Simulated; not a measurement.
# Cd2Si (model cell, started as cuprite): phonons and vibrational spectra

Aim: the phonons of Cd2Si (model cell, started as cuprite) at a cell relaxed beforehand at this level.

Calculated with an electronic-structure code; DFT PBEsol, scalar-relativistic, plane waves, PAW.

The structure was built from a prototype and need not be the compound's stable phase.

**1. Starting point**

The structure is cubic, space group Pn-3m (No. 224). Conventional cell: a = 5.711 Å, b = 5.711 Å, c = 5.711 Å, α = 90.00°, β = 90.00°, γ = 90.00°. Si has 4 Cd at 2.47 Å nearest. Nearest to Cd lie 2 Si at 2.47 Å. Farther neighbours are not listed.

**2. Linear response at the zone centre**

The cell comes from relaxations at this level that are not shown. The zone centre is the only wavevector solved here; it holds the modes that light can see, as far as symmetry allows. The response to a homogeneous field gives the Born charges and the dielectric tensor, and its change with displacement the Raman tensors.

input.yaml

```yaml
crystal:
  lattice:
    - [5.7113969978, 0.0, 0.0]
    - [0.0, 5.7113969978, 0.0]
    - [0.0, 0.0, 5.7113969978]
  atoms:
    - { symbol: Si, position: [0.0, 0.0, 0.0] }
    - { symbol: Si, position: [0.5, 0.5, 0.5] }
    - { symbol: Cd, position: [0.25, 0.25, 0.25] }
    - { symbol: Cd, position: [0.75, 0.75, 0.25] }
    - { symbol: Cd, position: [0.75, 0.25, 0.75] }
    - { symbol: Cd, position: [0.25, 0.75, 0.75] }
kpoints:
  mp_grid: { grid: [6, 6, 6] }
hamiltonian:
  xc: pbesol
scf:
  occupations: { method: fixed }
output:
  eigenvalues: true
phonons:
  method: dfpt
  dielectric: true
  rigid_motions: translations
  raman: true
```

Started as:

```sh
> dft run input.yaml --threads 8 --pin off --max-ram 14336MiB --backend cpu --events-out ev --progress --plain --runs-dir out
```

Before running: what should come out for the highest optical mode at the zone centre and top of the zone-centre spectrum with the field?

The structure is stable against zone-centre distortions, since no mode there is imaginary; other wavevectors were not solved, so zone-boundary instabilities are untested. Without the field, the optical modes at Γ span 13 to 352 cm⁻¹. No dispersion was computed.

* volume per atom: 31.1 Å³
* gap on the k-mesh: 0.591 eV
* highest optical mode at the zone centre (no LO-TO term): 352 cm⁻¹
* top of the zone-centre spectrum with the field: 360 cm⁻¹
* lowest optical zone-centre mode: 12.8 cm⁻¹
* mean high-frequency dielectric constant: 13.2
* mean static dielectric constant: 14.0
* largest Born charge (third of the trace): -1.61 e
* imaginary modes at Γ (the only wavevector solved): none

The highest mode in this list at Γ, 352.3 cm⁻¹, is mostly motion of Si (76 % of the kinetic energy). With the macroscopic field of the longitudinal modes the top of the zone-centre spectrum lies at 360 cm⁻¹, against 352 cm⁻¹ without it. Lattice motion raises the mean dielectric constant from 13.23 to 13.95. The strongest infrared line is at 352 cm⁻¹. Averaged over orientations, the strongest Raman line at 532 nm and 300 K is at 291 cm⁻¹. The tensors are the static, non-resonant ones, while 532 nm light (2.33 eV) lies above the computed gap. With the field response the log warns that the k mesh is coarse for the force constants too, so the frequencies may not be converged. An optical mode within 15 cm⁻¹ of zero is at the mercy of small errors in the force constants, and even its sign is uncertain. The starting cell was built on a prototype and not taken from a measurement, so the phase need not exist. These are harmonic frequencies at zero temperature: anharmonic shifts, linewidths and thermal expansion are left out.

Cost of the run (DFPT phonons and Raman tensors, PBEsol, Cd2Si, 6 atoms, k-mesh 6×6×6, cutoff 420 eV): 4.2 min of wall time on 8 threads of Arm Neoverse V1, shared host.

[Logs are printed without paths, hosts, clocks, repeated set-up lines and the standing remarks that a program may print on its own settings, such as how far it seeks lower states.]

[Hosts, paths, dates, database ids (printed as entryN), source tags and the programs' standing remarks are cut or masked in the printed files.]
